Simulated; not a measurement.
# Quasiparticle gap of CdF2 (fluorite (111) film, 1 layers), part 2 of 2

Wanted: the gap of CdF2 (fluorite (111) film, 1 layers) with a many-body correction, and the time that it takes.

LDA, then G0W0 on it, plane waves, PAW. Known limits of the many-body steps: finite bands, screening cutoff and k mesh; no spin-orbit coupling in G0W0; d shells not analysed; screening cutoff under 40 eV in some runs.

So far. Step 3 (Bands along the symmetry lines): Over mesh and path the gap is 3.245 eV, from k = (0.500, 0.000, 0.000) to k = Γ. The least direct gap found is 3.557 eV, at k = Γ. The program's warnings for this run: xc potential rough in thin density. Step 4 (G0W0 on the 6×6×1 mesh): Over all 7 irreducible mesh points the G0W0 gap is 6.880 eV, from k = (0.000, -0.500, 0.000) to k = Γ. The LDA gap of this run on the mesh is 3.245 eV.

## Step 5: Spin-orbit coupling in LDA

This run has two-component orbitals with spin-orbit coupling.

This step: DFT, LDA with spin-orbit coupling, plane waves, PAW.

Contents of input.yaml:

```yaml
crystal:
  lattice:
    - [3.809891337, 0.0, 0.0]
    - [-1.9049456685, 3.2994626835, 0.0]
    - [0.0, 0.0, 26.1]
  atoms:
    - { symbol: F, position: [0.6666666667, 0.3333333333, 0.4722661405] }
    - { symbol: Cd, position: [0.0, 0.0, 0.5] }
    - { symbol: F, position: [0.3333333333, 0.6666666667, 0.5277338595] }
  periodic: [true, true, false]
kpoints:
  mp_grid: { grid: [6, 6, 1] }
  band_path:
    path: [[0.0, 0.0, 0.0], [0.5, 0.0, 0.0], [0.3333333333, 0.3333333333, 0.0]]
    npoints: 1
hamiltonian:
  xc: lda
scf:
  occupations: { method: fixed }
  n_extra_bands: 10
magnetization:
  noncollinear: true
  spin_orbit: true
output:
  eigenvalues: true
  forces: true
  stress: true
```

Run with:

```bash
$ dft run input.yaml --threads 8 --pin off --max-ram 17510MiB --backend cpu --events-out ev --progress --plain --runs-dir out
```

Numbers of over 12 decimals in the logs are rounded to 6 here.

The program printed:

```text
[...]
non-collinear run that drives no moment, with spin-orbit: no starting moment large enough to seed its density (crystal.atoms[].spin), no starting occupations that ask for one, no magnetisation constraint and no magnetic field, so the semilocal B_xc is pinned to zero
Crystal: 3 atoms, lattice volume = 328.093 Å³
Basis set: ecut = 420 eV, 6411 PW (Γ)
Bands: 44, of which v1, the nominal top of the filled ones, is band 34 counted from 1 (33 counted from 0)
Symmetry: 12 space group operations + 12 with time reversal
[...]
k-points: 7 of 36
Projection manifold: j_resolved (fully-relativistic pseudo-atomic orbitals)
[...]
SCF iter   1: F=—  HF=-9709.861434 eV  |F-HF|=—  |Δ(HF+E_count)|=         —  Δρ=3.93e-2  dr2=5.65e0  dr2_m=0.00e0 (ungated)  ethr=3.10e-3  |M|=0.00e0 ∫|m|=0.00e0 μB  |m|>n=0.0e0 m-floor=0.0e0 τ_xc=0.0e0  β_m=0.30  ⟨swp⟩=10.6  Hψ=763  notcnv=0  defer=42
[...]
SCF iter   8: F=-9708.002861 eV  HF=-9708.002861 eV  |F-HF|=1.90e-9  |Δ(HF+E_count)|=   5.85e-9  Δρ=1.56e-6  dr2=7.51e-9  dr2_m=0.00e0 (ungated)  ethr=2.94e-10  |M|=0.00e0 ∫|m|=0.00e0 μB  |m|>n=0.0e0 m-floor=0.0e0 τ_xc=0.0e0  ⟨swp⟩=32.9  Hψ=1582  notcnv=0
SCF 1 converged in 8 iterations: F = -9708.002861 eV  dr2 = 7.51e-9
[...]
SCF converged after 8 iterations
Magnetization: |M| = 0.0000 μB,  M = (+0.0000, +0.0000, +0.0000) μB
Absolute magnetization: 0.0000 μB (∫|m|)
  site 0: m = (+0.0000, +0.0000, +0.0000) μB, |m| = 0.0000 μB  (R = 0.96 Å)
  site 1: m = (+0.0000, +0.0000, +0.0000) μB, |m| = 0.0000 μB  (R = 0.96 Å)
  site 2: m = (+0.0000, +0.0000, +0.0000) μB, |m| = 0.0000 μB  (R = 0.96 Å)
Free energy (F): -9708.002861 eV
[...]
Internal energy: -9708.002861 eV  (E = F + TS)
E sigma→0 (E₀):  -9708.002861 eV
Fermi energy:    -8.244088 eV
[...]
--- Forces (eV/Å), atoms counted from 1 ---
  atom   1  F      0.00000000    -0.00000000     0.00187245
  atom   2  Cd     0.00000000     0.00000000     0.00000000
  atom   3  F     -0.00000000     0.00000000    -0.00187245
  max |Σ_I F_I| component: 2.17e-19 eV/Å
--- 2D stress c σ (N/m, compression-positive) ---
       -5.580170       0.000000       0.000000
        0.000000      -5.580170       0.000000
        0.000000       0.000000       0.000000
  P = ½ c Tr σ = -5.5802 N/m
--- Band table (eV; the first three rows and the last of 7) ---
  k-point 0: bands = [... 30 lower, -8.6073, -8.6073, -8.5002, -8.5002, -5.0033, -5.0033, -1.5714 (-1.5714°), -1.5714 (-1.5714°), ... 6 higher]
  k-point 1: bands = [... 30 lower, -8.5988, -8.5988, -8.4476, -8.4476, -4.3051, -4.3051, -1.2575 (-1.2574°), -1.2575 (-1.2574°), ... 6 higher]
  k-point 2: bands = [... 30 lower, -8.7534, -8.7534, -8.3073, -8.3073, -2.8600, -2.8600, -0.4175 (-0.4175°), -0.4175 (-0.4175°), ... 6 higher]
  k-point 6: bands = [... 30 lower, -8.5547, -8.5547, -8.5121, -8.5121, -1.6812, -1.6812, 0.7841, 0.7841, ... 6 higher]
  ° read free of the cell's end (the report's vacuum.weakly_bound_levels)
```

The job ended after 4.9 s (8 threads of Arm Neoverse V1, shared host; peak memory 1.4 GiB; 34 s of CPU time).

This step gave:

```yaml
gap: 3.241 eV
valence_top_at: M
conduction_bottom_at: Γ
least_direct_gap: 3.497 eV
cell_height: 26.10 Å
thickness_between_outer_atoms: 1.448 Å
ionisation_potential_top_face: 8.244 eV
electron_affinity_top_face: 5.003 eV
```

Over mesh and listed points the gap is 3.241 eV, from k = (0.500, 0.000, 0.000) to k = Γ. The least direct gap found is 3.497 eV, at k = Γ. LDA+SOC against LDA: 3.241 − 3.245 = −0.004 eV, with the same mesh, set of files (read in its fully relativistic form for the spin-orbit run) and cutoff, and both edges at the same k points. The spin-orbit run sees mesh and listed points alone, so its gap is an upper bound: the coupling can move an edge off these points, and the change over the zone, its sign included where it is small, is not known.

## Step 6: The runs together

Each gap is the least one over the points named; times are wall times on shared hosts, not benchmarks. A G0W0 time includes the run's own self-consistent start. Runs with listed points see these and the mesh alone, so an edge that moves elsewhere is missed. Rows marked * are further runs, not shown as steps, whose inputs differ from the G0W0 step on the same start in the columns given; solver thresholds can differ too. Rows marked ? have an edge level that the program doubts. Symmetry makes (0.500, 0.000, 0.000) and (0.000, -0.500, 0.000) one point.

```tsv
level	mesh	files, cutoff	bands summed, screening	points	gap (eV)	valence top	conduction bottom	least direct gap (eV)	time
LDA	6×6×1	soft_2 PAW, 420 eV	-	mesh and path	3.245	(0.500, 0.000, 0.000)	Γ	3.557	1.4 s
LDA+SOC	6×6×1	soft_2 PAW, 420 eV	-	mesh and listed points	3.241	(0.500, 0.000, 0.000)	Γ	3.497	4.9 s
G0W0@LDA*?	6×6×1	soft_2 PAW, 420 eV	177, 36 eV	all 7 irreducible mesh points	7.461	(0.000, -0.500, 0.000)	Γ	7.830	15 s
G0W0@LDA	6×6×1	soft_2 PAW, 420 eV	407, 65 eV	all 7 irreducible mesh points	6.880	(0.000, -0.500, 0.000)	Γ	7.289	63 s
```

## Step 7: Outcome

* LDA gap over mesh and path: 3.245 eV, from k = (0.500, 0.000, 0.000) to k = Γ
* G0W0@LDA gap over all 7 irreducible mesh points: 6.880 eV, from k = (0.000, -0.500, 0.000) to k = Γ
* LDA+SOC gap over mesh and listed points: 3.241 eV
* GW settings: 6×6×1 mesh, 390 empty bands, screening to 65 eV
* known limits: finite bands, screening cutoff and k mesh; no spin-orbit coupling in G0W0; d shells not analysed; screening cutoff under 40 eV in some runs

In words: Over all 7 irreducible mesh points the G0W0 gap is 6.880 eV, from k = (0.000, -0.500, 0.000) to k = Γ. The LDA gap of this run on the mesh is 3.245 eV. The two states that bound the G0W0 gap lie that far apart at the start, so the correction of the gap is 6.880 − 3.245 = +3.635 eV. The valence state moves by −9.981 − (−8.248) = −1.733 eV and the conduction state by −3.102 − (−5.003) = +1.901 eV, on the run's own scale; how far single levels stand from their limit in bands is not shown. Both edges that LDA shows over mesh and path lie at k points where levels were corrected. Levels at other points were not corrected, so a lower G0W0 gap elsewhere in the zone is not ruled out. From 177 bands and 36 eV to 407 bands and 65 eV the gap moves by 6.880 − 7.461 = −0.581 eV; bands and screening cutoff rise together, so their parts are not told apart. Two runs can't test a law of convergence, so the limit is not known. LDA+SOC against LDA: 3.241 − 3.245 = −0.004 eV, with the same mesh, set of files (read in its fully relativistic form for the spin-orbit run) and cutoff, and both edges at the same k points. The spin-orbit run sees mesh and listed points alone, so its gap is an upper bound: the coupling can move an edge off these points, and the change over the zone, its sign included where it is small, is not known. What spin-orbit coupling does to the G0W0 levels was not computed, so no sum with the G0W0 gap is formed. For the G0W0 step: the program marks 5 of the 28 corrected levels as in doubt (energies apart), neither edge state among them. The G0W0 runs are scalar-relativistic. One-shot GW is known to converge slowly in bands for compounds with shallow d shells. The cell holds Cd; the filling of the d shell and its place against the gap were not analysed here. No pair of G0W0 runs that differ in the mesh alone is shown (6×6×1 is a supercell whose nearest images lie 23 Å apart), so the error from the mesh is not known here. G0W0 is shown with one set of atomic data (soft_2 PAW), so the error from the files is not known here. A screening cutoff under 40 eV is crude: G0W0@LDA with 177 bands at 36 eV.

[Paths, hosts, dates, memory and timing lines, banners, echoed tables and standing remarks are left out of the program output.]

[Logs are printed without paths, hosts, clocks, repeated set-up lines and the standing remarks that a program may print on its own settings, such as how far it seeks lower states.]

[Runs of the session that timed out or met a known fault of the program may be left out.]

[Cells called generated may have been cut or substituted from an entry of the Crystallography Open Database or the Materials Project.]

[Hosts, paths, dates, database ids (printed as entryN), source tags and the programs' standing remarks are cut or masked in the printed files.]
